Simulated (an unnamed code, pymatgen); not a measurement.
## What does ScTlAs2 look like in a diffractometer?

Space group P4/nmm (no. 129, origin choice 1), a = 3.9797 Å, c = 10.7587 Å.

| site | atom | x | y | z |
| --- | --- | --- | --- | --- |
| 2a | Tl | 0 | 0 | 0 |
| 2b | As | 0 | 0 | 1/2 |
| 2c | As | 1/2 | 0 | 0.2486 |
| 2c | Sc | 1/2 | 0 | 0.6948 |

A made-up structure: cell and coordinates come from a PBEsol relaxation of a made-up starting structure.

Give the powder pattern for neutrons of λ = 2.41 Å, 2θ from 0° to 90° (lines of intensity 1 or more; no thermal factor).

```csv
2θ (°),d (Å),I,hkl
12.862,10.7587,1.5,001
37.669,3.7325,5.2,101
39.268,3.5862,7.8,003
44.252,3.1993,10.0,102
52.541,2.7225,4.7,111
53.232,2.6897,16.9,004
57.797,2.4935,100.0,112
65.467,2.2285,12.8,104
65.954,2.2139,5.7,113
68.113,2.1517,1.9,005
74.541,1.9898,41.6,200
76.594,1.9444,2.9,114
79.082,1.8928,4.9,105
84.445,1.7931,3.4,006
86.669,1.7559,3.0,211
87.664,1.7400,9.6,203
89.653,1.7093,11.6,115
```

The strongest lines are 112 at 57.80°, 200 at 74.54° and 004 at 53.23°. Calculated with pymatgen: kinematic powder neutron diffraction, constant wavelength, bound coherent scattering lengths of natural elements, Lorentz factor 1/(sin² θ cos θ), nuclear scattering alone.

Intensity goes as |F|² × multiplicity × Lorentz factor, with F = Σ b exp(−B s²) × Σ exp 2πi(hx + ky + lz) over the elements, s = sin θ/λ (b in fm):

| hkl | s (Å⁻¹) | Tl: b·T × phase sum | As: b·T × phase sum | Sc: b·T × phase sum | abs F | m | L | I |
| --- | --- | --- | --- | --- | --- | --- | --- | --- |
| 112 | 0.201 | 8.78 × (2.00) | 6.58 × (4.00) | 12.29 × (1.54) | 62.8 | 8 | 4.9 | 100.0 |
| 113 | 0.226 | 8.78 × (2.00) | 6.58 × (-1.95) | 12.29 × (-1.72) | 16.5 | 8 | 4.0 | 5.7 |
| 006 | 0.279 | 8.78 × (2.00) | 6.58 × (0.00) | 12.29 × (0.97) | 29.5 | 2 | 3.0 | 3.4 |

For 112, |F| is 92 % of what all atoms in phase would give; for 113 it is 24 %.

What the underlying runs cost (ScTlAs2), all on 4 threads of Arm Neoverse V1, shared host:

| program | run | level | atoms | k-mesh | cutoff | wall time |
| --- | --- | --- | --- | --- | --- | --- |
| pymatgen | neutron powder pattern | – | – | – | – | 1.5 s |
| unnamed code | cell relaxation | PBEsol | 8 | 7×7×3 | 420 eV | 32 s |

[Logs are printed without paths, hosts, clocks, repeated set-up lines and the standing remarks that a program may print on its own settings, such as how far it seeks lower states.]

[A formula made up here can match a known compound.]
